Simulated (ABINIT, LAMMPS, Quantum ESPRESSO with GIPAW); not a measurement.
# Ge3Si11O28: from melt to NMR spectrum

Which local units give which NMR lines? A small periodic model is made and every site computed. The system is an amorphous germanium-doped silica of 42 atoms, Ge3Si11O28.

This is a report of a sequence of runs, with most program output left out.

### Step 1. Making the glass

A disordered network takes many picoseconds of dynamics to form, which is cheap only with a classical potential.

11 SiO2 and 3 GeO2 are placed at random in a cube, melted at 4000 K and cooled at 20 K/ps under a pair potential with partial charges, then annealed from 600 K and put through a short minimisation. The parameters are a working set for making starting structures, not a validated force field for this composition.

Input file glass.data:

```
glass

42 atoms
3 atom types

0 8.5997 xlo xhi
0 8.5997 ylo yhi
0 8.5997 zlo zhi

Masses

1 28.085 # Si
2 72.630 # Ge
3 15.999 # O

Atoms # charge

1 1 2.4000 6.7634 4.6081 4.2161
2 1 2.4000 0.3884 3.1544 6.3755
3 1 2.4000 1.7920 0.5166 0.7670
4 1 2.4000 6.9599 3.9167 0.6255
5 1 2.4000 5.7426 6.2050 5.8602
6 1 2.4000 2.2018 3.1748 1.3126
7 1 2.4000 4.3654 1.9075 1.2481
8 1 2.4000 3.6027 7.0593 5.3368
9 1 2.4000 1.3558 1.3374 4.3507
10 1 2.4000 6.1537 6.5929 1.8163
11 1 2.4000 1.2339 1.5960 7.5633
12 2 2.4000 0.1858 5.9419 1.3026
13 2 2.4000 2.9160 2.8679 4.4645
14 2 2.4000 6.4828 1.7323 8.1008
15 3 -1.2000 5.9909 8.0561 6.1761
16 3 -1.2000 1.0635 8.4483 6.4520
17 3 -1.2000 4.4728 0.1915 7.6535
18 3 -1.2000 3.6496 6.8696 7.6079
19 3 -1.2000 5.2078 2.0515 3.1378
20 3 -1.2000 4.1204 2.4995 8.0357
21 3 -1.2000 2.8066 7.6181 3.3893
22 3 -1.2000 6.5316 2.4253 5.8494
23 3 -1.2000 7.9550 1.9908 1.0344
24 3 -1.2000 3.1854 4.7758 7.9770
[... 15 lines left out ...]
40 3 -1.2000 4.3473 4.0212 0.9317
41 3 -1.2000 5.2822 5.6805 8.4143
42 3 -1.2000 5.6611 8.1565 0.5597
```

Input file in.glass:

```
units metal
atom_style charge
boundary p p p
read_data glass.data
pair_style hybrid/overlay coul/dsf 0.25 8.0 pedone 5.5
pair_coeff * * coul/dsf
pair_coeff 1 1 pedone 0 1 1 20 # Si-Si
pair_coeff 1 2 pedone 0 1 1 20 # Si-Ge
pair_coeff 1 3 pedone 0.340554 2.0067 2.1 1 # Si-O
pair_coeff 2 2 pedone 0 1 1 20 # Ge-Ge
pair_coeff 2 3 pedone 0.158118 2.29423 2.261313 5 # Ge-O
pair_coeff 3 3 pedone 0.042395 1.379316 3.618701 22 # O-O
neigh_modify every 1 delay 0 check yes one 4000
minimize 1e-6 1e-6 300 3000
reset_timestep 0
timestep 0.001
velocity all create 4000 5227 mom yes rot yes
thermo_style custom step temp pe press vol density
thermo 5000
fix 1 all nvt temp 4000 4000 0.1
run 20000
unfix 1
timestep 0.002
thermo 7708
dump 1 all custom 18500 quench.dump id type xs ys zs
dump_modify 1 sort id
fix 2 all nvt temp 4000 300 0.1
run 92500
unfix 2
undump 1
thermo 2500
fix 3 all npt temp 600 300 0.1 iso 1.0 1.0 1.0
run 15000
unfix 3
fix 4 all box/relax iso 0.0
minimize 1e-10 1e-8 2000 20000
write_dump all custom final.dump id type xs ys zs modify sort id
```

The run is started by

```bash
$ lmp -in in.glass -log none -nocite
```

### Step 2. Relaxing the model

Shieldings move by ppm for hundredths of an ångström, so the atoms must first be relaxed by DFT. Cell and atoms are free.

This step: DFT, PBE, plane-wave PAW (pslibrary 1.0.0 recipes), relaxation (Quantum ESPRESSO with GIPAW 8.0dev (patched build)).

Input file relax.in:

```
&control
  calculation = 'vc-relax'
  prefix = 'x'
  outdir = './tmp/'
  pseudo_dir = './'
  nstep = 90
  forc_conv_thr = 0.00194477
  etot_conv_thr = 2.0d-04
/
&system
  ibrav = 0
  nat = 42
  ntyp = 3
  ecutwfc = 50
  ecutrho = 330
  nbnd = 133
  nosym = .true.
/
&electrons
  conv_thr = 1.0d-06
  mixing_beta = 0.6
  electron_maxstep = 100
/
&ions
/
&cell
  press_conv_thr = 3
/
ATOMIC_SPECIES
  Ge 72.630 Ge.pbe-dn-kjpaw_psl.1.0.0-gipaw.UPF
  Si 28.085 Si.pbe-n-kjpaw_psl.1.0.0-gipaw.UPF
  O 15.999 O.pbe-n-kjpaw_psl.1.0.0-gipaw.UPF
CELL_PARAMETERS angstrom
  8.26397429 0.00000000 0.00000000
  0.00000000 8.26397429 0.00000000
  0.00000000 0.00000000 8.26397429
ATOMIC_POSITIONS crystal
  Ge 0.33174500 0.48159200 0.17167400
  Ge 0.51817400 0.54330100 0.81848400
  Ge 0.91065600 0.05692800 0.80627300
  Si 0.38838900 0.20451200 0.64347900
  Si 0.88551800 0.82819100 0.21502200
  Si 0.07915700 0.74745600 0.67800700
  Si 0.89567100 0.58459400 0.93751300
  Si 0.86356800 0.56388500 0.47098000
[... 30 atom lines left out ...]
  O 0.44699400 0.43540300 0.33704000
  O 0.40809900 0.06170100 0.76832000
  O 0.71244000 0.99930800 0.81081900
  O 0.93249700 0.18579400 0.64185000
K_POINTS gamma
```

The run is started by

```bash
$ mpirun -np 8 pw.x -in relax.in > relax.out
```

Wall time 32 min (8 MPI ranks of Arm Neoverse N1, shared host); peak memory 1.6 GiB; 4.3 h of CPU time.

Relaxation path (22 of 42):

```tsv
step	energy less that of the first step (eV)	largest force (eV/Å)	volume (Å³)
1	0.0000	4.9299	564.37
3	-1.7903	1.2013	586.04
5	-2.4631	1.1375	574.25
7	-2.6615	0.6844	570.95
9	-2.8536	0.4955	569.75
11	-2.9821	0.3744	569.72
13	-3.0884	0.3385	570.18
15	-3.1591	0.2581	570.35
17	-3.2079	0.2038	570.97
19	-3.2442	0.2042	572.16
21	-3.2754	0.1586	573.04
22	-3.2872	0.1405	573.25
24	-3.3034	0.1452	573.44
26	-3.3192	0.1290	574.50
28	-3.3304	0.0946	575.69
30	-3.3393	0.0944	576.31
32	-3.3466	0.0773	576.30
34	-3.3519	0.0871	576.00
36	-3.3583	0.0670	575.76
38	-3.3626	0.0623	575.59
40	-3.3664	0.0599	575.37
42	-3.3772	0.0482	575.24
```

```tsv
cell as run	before	after	change
a (Å)	8.264	8.236	-0.3 %
b (Å)	8.264	8.386	+1.5 %
c (Å)	8.264	8.368	+1.3 %
α (°)	90.00	91.03	+1.1 %
β (°)	90.00	92.70	+3.0 %
γ (°)	90.00	94.66	+5.2 %
volume (Å³/atom)	13.44	13.70	+1.9 %
```

The atoms that moved most (Å, as changes of fractional coordinates times the final cell):

```tsv
atom	dx	dy	dz	length
O23	0.504	0.316	0.444	0.743
O21	0.244	-0.004	-0.502	0.558
O42	-0.271	-0.054	-0.399	0.485
O30	-0.170	0.077	0.408	0.449
O32	0.275	0.077	-0.235	0.370
O39	-0.248	-0.206	0.155	0.358
O24	0.000	-0.269	-0.223	0.349
O28	-0.114	0.106	0.292	0.331
```

The last row is the closing SCF, with the plane waves laid anew for the final cell, so its energy isn't on the footing of the rows before.

### Step 3. Ground state in pw.x

gipaw.x reads the ground state of pw.x, so the SCF is repeated there with files that carry the core reconstruction and a tight threshold. One k-point at (¼, ¼, ¼) stands for the zone, which converges faster than Γ at the same cost.

A patched development version of Quantum ESPRESSO. The PAW files were made with ld1.x from the pslibrary 1.0.0 recipes, with GIPAW reconstruction switched on.

Input file scf.in:

```
&control
  calculation = 'scf'
  prefix = 'x'
  outdir = './tmp/'
  pseudo_dir = './'
/
&system
  ibrav = 0
  nat = 42
  ntyp = 3
  ecutwfc = 50
  ecutrho = 330
  nbnd = 136
  nosym = .true.
/
&electrons
  conv_thr = 1.0d-09
  mixing_beta = 0.7
  electron_maxstep = 100
/
ATOMIC_SPECIES
  Ge 72.630 Ge.pbe-dn-kjpaw_psl.1.0.0-gipaw.UPF
  Si 28.085 Si.pbe-n-kjpaw_psl.1.0.0-gipaw.UPF
  O 15.999 O.pbe-n-kjpaw_psl.1.0.0-gipaw.UPF
CELL_PARAMETERS angstrom
  8.22631134 -0.33737968 -0.19876857
  -0.34010855 8.37848179 -0.08096220
  -0.19515638 -0.07748539 8.36551187
ATOMIC_POSITIONS crystal
  Ge 0.34415496 0.48704737 0.17484525
  Ge 0.52931934 0.55876266 0.85182531
  Ge 0.90031925 0.06988576 0.77480006
  Si 0.38002083 0.21777532 0.67273879
  Si 0.88720366 0.80678622 0.21227019
  Si 0.05697953 0.76082000 0.66741738
  Si 0.90699704 0.59317047 0.92881359
  Si 0.86806082 0.55275988 0.45596266
[... 30 atom lines left out ...]
  O 0.41617602 0.40973642 0.35456933
  O 0.38878641 0.06302704 0.78805428
  O 0.69916538 0.99008976 0.78419753
  O 0.89810232 0.17755519 0.59320133
K_POINTS crystal
  1
  0.25 0.25 0.25 1
```

The run is started by

```bash
$ mpirun -np 8 pw.x -in scf.in > scf.out
```

Run time: 2.7 min. Hardware: 8 MPI ranks; peak memory 2.1 GiB.

### Step 4. Magnetic response

A weak, long-wave magnetic field induces currents, and the field that they make at each nucleus is its shielding.

Input file nmr.in:

```
&inputgipaw
  job = 'nmr'
  prefix = 'x'
  tmp_dir = './tmp/'
  restart_mode = 'from_scratch'
  verbosity = 'low'
  q_gipaw = 0.01
  spline_ps = .true.
  conv_threshold = 1.0d-12
  use_nmr_macroscopic_shape = .false.
  pawproj(1) = .true.
  pawproj(2) = .true.
  pawproj(3) = .true.
/
```

The run is started by

```bash
$ mpirun -np 8 gipaw.x -in nmr.in > nmr.out
```

Elapsed: 26 min, on 8 MPI ranks; peak memory 2.9 GiB.

This build of gipaw.x prints that it isn't audited and that its numbers are no references by themselves.

The log counts up to 3 levels as not converged. The run carries empty bands, which converge last and don't enter the response; which levels are meant isn't printed.

The f-sum rule, a check on cutoff and mesh, is missed by at most 0.090 electrons on its diagonal, or 0.002 an atom. Its off-diagonal terms don't vanish on a single k-point.

### Step 5. Sites, surroundings and shifts

To read the numbers as a spectroscopist would, each atom is sorted by its first and second neighbours.

Reference lines, from the same functional and files: 29Si: δ = (302.9 − σ) / 1.311, zero at TMS, fitted to 7 measured sites in BaSiO3, Li2Si2O5, LiAlSi2O6, SiO2, SrLi2SiO4 and Zn4Si2O7(OH)2·H2O, with a scatter of 0.98 ppm (standard error over the points kept); 17O: δ = (262.7 − σ) / 1.179, zero at liquid water, fitted to 6 measured sites in Al2O3, Li2SO4·H2O, MgO and SiO2, with a scatter of 5.2 ppm (standard error over the points kept). Those crystals were relaxed in atoms and cell by pw.x. The σ that goes into the lines is σ_iso plus the shape term of a spherical sample, 7.6 ppm here. The silicon line rests on four-coordinate oxides alone. Of the shifts, some of 29Si (fitted from -108.5 to -68 ppm) lie beyond the fitted range, where the error can exceed the scatter.

The shieldings hold no macroscopic shape term. Neighbours count within bond cut-offs, each next neighbour once, also across a shared edge; Qn counts bridges to any network cation, and angles are those at anions between two network cations; modifiers count anions within a fixed reach (Li 2.6, Na and Ca 3.0, Sr 3.2, Ba 3.4, K 3.45 Å to O), and bonds to H stay out of an anion's mean; (×n) marks like atoms. Qn is a tetrahedron with n bridging anions; a number in brackets is a coordination number.

```tsv
atom	surroundings	further	mean bond (Å)	bridge angle (°)	σ_iso (ppm)	span (ppm)	δ_iso (ppm)
Ge1	Ge[4]	next 1 Ge, 3 Si	1.756	133	1361	61	-
Ge2	Ge[4]	next 1 Ge, 3 Si	1.774	138	1394	51	-
Ge3	Ge[4]	next 4 Si	1.762	147	1433	37	-
Si4	Q4	next 1 Ge, 3 Si	1.634	145	435.4	23.9	-106.8
Si5	Q4	next 4 Si	1.635	136	426.2	40.7	-99.9
Si6	Q4	next 1 Ge, 3 Si	1.644	129	416.9	38.6	-92.7
Si7	Q4	next 1 Ge, 3 Si	1.645	134	422.9	13.8	-97.3
Si8	Q4	next 4 Si	1.617	134	419.2	14.4	-94.5
Si9	Q4	next 2 Ge, 2 Si	1.637	149	439.4	27.1	-109.9
Si10	Q4	next 2 Ge, 2 Si	1.641	146	433.1	25.2	-105.1
Si11	Q4	next 1 Ge, 3 Si	1.645	143	431.2	14.6	-103.7
Si12	Q4	next 4 Si	1.637	149	439.0	10.6	-109.6
Si13	Q4	next 1 Ge, 3 Si	1.619	138	422.2	8.0	-96.8
Si14	Q4	next 1 Ge, 3 Si	1.649	142	431.1	19.2	-103.5
O15	bridging Ge-O-Si	-	1.711	133	177.0	-	66.2
O16	bridging Ge-O-Si	-	1.696	145	191.5	-	54.0
O17	bridging Si-O-Si	-	1.631	161	206.3	-	41.3
O18	bridging Si-O-Si	-	1.651	152	213.7	-	35.1
O19	bridging Ge-O-Si	-	1.683	136	182.3	-	61.7
O20	bridging Si-O-Si	-	1.644	129	192.2	-	53.3
O21	bridging Ge-O-Si	-	1.704	124	176.0	-	67.0
O22	bridging Si-O-Si	-	1.639	117	174.3	-	68.5
O23	bridging Ge-O-Ge	-	1.768	130	180.5	-	63.2
O24	bridging Si-O-Si	-	1.610	135	175.3	-	67.6
O25	bridging Ge-O-Si	-	1.703	154	205.2	-	42.3
O26	bridging Si-O-Si	-	1.652	141	194.8	-	51.1
O27	bridging Si-O-Si	-	1.655	130	190.0	-	55.2
O28	bridging Si-O-Si	-	1.615	126	189.1	-	56.0
O29	bridging Ge-O-Si	-	1.719	134	191.9	-	53.6
O30	bridging Ge-O-Si	-	1.707	153	206.8	-	41.0
O31	bridging Si-O-Si	-	1.637	134	209.1	-	39.0
O32	bridging Si-O-Si	-	1.662	152	202.8	-	44.3
O33	bridging Si-O-Si	-	1.634	151	209.6	-	38.6
O34	bridging Si-O-Si	-	1.615	159	204.9	-	42.6
O35	bridging Si-O-Si	-	1.602	160	205.1	-	42.4
O36	bridging Si-O-Si	-	1.659	121	185.5	-	59.0
O37	bridging Si-O-Si	-	1.626	153	190.5	-	54.8
O38	bridging Si-O-Si	-	1.638	125	175.4	-	67.6
O39	bridging Ge-O-Si	-	1.686	132	186.9	-	57.8
O40	bridging Si-O-Si	-	1.641	139	202.3	-	44.7
O41	bridging Ge-O-Si	-	1.682	163	210.4	-	37.9
O42	bridging Ge-O-Si	-	1.717	135	167.0	-	74.7
```

Gathered by surroundings (P_Q = |C_Q| (1 + η²/3)^½):

```tsv
nucleus	surroundings	atoms	scale	mean (ppm)	range (ppm)	mean P_Q (MHz)
29Si	Q4	11	δ_iso	-101.8	-109.9 to -92.7	-
17O	bridging Ge-O-Ge	1	δ_iso	63.2	-	-
17O	bridging Ge-O-Si	10	δ_iso	55.6	37.9 to 74.7	-
17O	bridging Si-O-Si	17	δ_iso	50.7	35.1 to 68.5	-
73Ge	Ge[4]	3	σ_iso	1396	1361 to 1433	-
```

Simulated spectrum: 29Si MAS at 10 kHz, 16.4 T (138.8 MHz), lines broadened by 6 ppm; rigid lattice, with dipolar and J couplings left out.

δ (ppm), intensity and a bar:
```
    -68.0       0.00 
    -69.9       0.00 
    -71.8       0.00 
    -73.7       0.01 
    -75.6       0.01 
    -77.6       0.01 
    -79.5       0.01 
    -81.4       0.02 
    -83.3       0.02 #
    -85.2       0.03 #
    -87.1       0.06 ##
    -89.0       0.15 ####
    -90.9       0.33 ##########
    -92.8       0.59 ##################
    -94.7       0.79 ########################
    -96.6       0.87 ##########################
    -96.8       0.87 ##########################
    -98.5       0.82 #########################
   -100.4       0.77 #######################
   -102.3       0.87 ##########################
   -104.2       0.99 ##############################
   -104.9       1.00 ##############################
   -106.1       0.97 #############################
   -108.0       0.86 ##########################
   -109.9       0.69 #####################
   -111.8       0.42 ############
   -113.8       0.18 #####
   -115.7       0.07 ##
   -117.6       0.03 #
   -119.5       0.02 #
   -121.4       0.02 
   -123.3       0.01 
   -125.2       0.01 
   -127.1       0.01 
   -129.0       0.01 
   -130.9       0.00 
   -132.8       0.00 
   -134.6       0.00
```

Well-separated maxima, weaker and overlapping ones left out (ppm: height): -96.8: 0.87, -104.9: 1.00.

### Step 6. What came out

```yaml
non_bridging_anions_per_network_cation: 0.00
29si_in_q4: 11 atoms, mean δ_iso -101.8 ppm
17o_bridging_ge_o_ge: 1 atom, mean δ_iso 63.2 ppm
17o_bridging_ge_o_si: 10 atoms, mean δ_iso 55.6 ppm
17o_bridging_si_o_si: 17 atoms, mean δ_iso 50.7 ppm
73ge_ge_with_4_neighbours: 3 atoms, mean σ_iso 1396 ppm
```

In words: The 42 atoms fall into 5 classes of surroundings; 29Si covers δ_iso -109.9 to -92.7 ppm over Q4. Over the 11 sites of class Q4, δ_iso falls with the mean bridging angle, by 0.87 ppm for each degree (correlation -0.97). The cell grew by 1.9 % in volume. Not shown: 1 further run without a result: ABINIT reached its time limit. The shares of structural units belong to this one small cell, cooled at 20 K/ps, and are not those of a real glass. The response used a single k-point, (¼, ¼, ¼). In tests on three oxide cells of about 25 atoms that left errors of 1 to 3.5 ppm on Si and Al, under 1 ppm on B, Li and H and 5 to 12 ppm on O (r.m.s., against a shifted 2×2×2 mesh); other nuclei were not tested. Spans missed by up to 10 ppm on Si and Al and by tens of ppm on O, so none are given for anions.

[Logs are printed without paths, hosts, clocks, repeated set-up lines and the standing remarks that a program may print on its own settings, such as how far it seeks lower states.]

[Hosts, paths, dates, database ids (printed as entryN), source tags and the programs' standing remarks are cut or masked in the printed files.]

[Where a shifted k mesh is named, it is that of the shielding runs; field gradients and relaxations by the unnamed code can have run on the unshifted mesh.]
